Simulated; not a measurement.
Computed results, one entry a study.

```json
{"subject": "InGa2 (built on the sites of a database entry of YGa2): from the cell to its phonons", "lattice_ang": [[4.7226, -0.0, 0.0], [-2.3613, 4.0899, 0.0], [0.0, 0.0, 3.216]], "atoms": [["In", 0.0, 0.0, 0.0], ["Ga", 0.3333, 0.6667, 0.5], ["Ga", 0.6667, 0.3333, 0.5]], "method": "DFT PBEsol, scalar-relativistic, plane waves, PAW", "program": "unnamed code", "settings_of_one_run": "cutoff 420 eV, 12×12×12 k-mesh, 3×3×4 q-mesh, Methfessel-Paxton occupations, smearing width 0.2 eV", "cost": "2 runs, 9.1 min in all on 8 threads of AMD EPYC 7R13 (Zen 3), shared host (the runs of this entry)", "notes": "The structure was built from a prototype and need not be the compound’s stable phase. The program’s warnings: eigensolver not converged and vibrations at or below zero. With no gap, or one that is small against the smearing, the frequencies hang on the k mesh and the smearing, most of all near Kohn anomalies. The phonon runs are without spin polarisation, although the cell has an odd electron count. A phonon run warned that its eigensolver left some bands unconverged in a pass. The starting cell was built on a prototype and not taken from a measurement, so the phase need not exist. These are harmonic frequencies at zero temperature: anharmonic shifts, linewidths and thermal expansion are left out.", "results": {"space_group_within_0p01_a": "P6/mmm", "volume_per_atom": "20.7 Å³", "electronic_character": "no gap on this mesh", "highest_optical_mode_at_the_zone_centre_no_lo_to_term": "148 cm⁻¹", "lowest_optical_zone_centre_mode": "18.8 cm⁻¹", "lowest_mode_on_the_q_mesh_acoustic_modes_at_gamma_apart": "-38.9 cm⁻¹", "highest_frequency_on_the_path_or_at_a_solved_wavevector": "172 cm⁻¹", "imaginary_modes_on_the_3x3x4_q_mesh": "yes"}}
```

[Logs are printed without paths, hosts, clocks, repeated set-up lines and the standing remarks that a program may print on its own settings, such as how far it seeks lower states.]

[Hosts, paths, dates, database ids (printed as entryN), source tags and the programs' standing remarks are cut or masked in the printed files.]
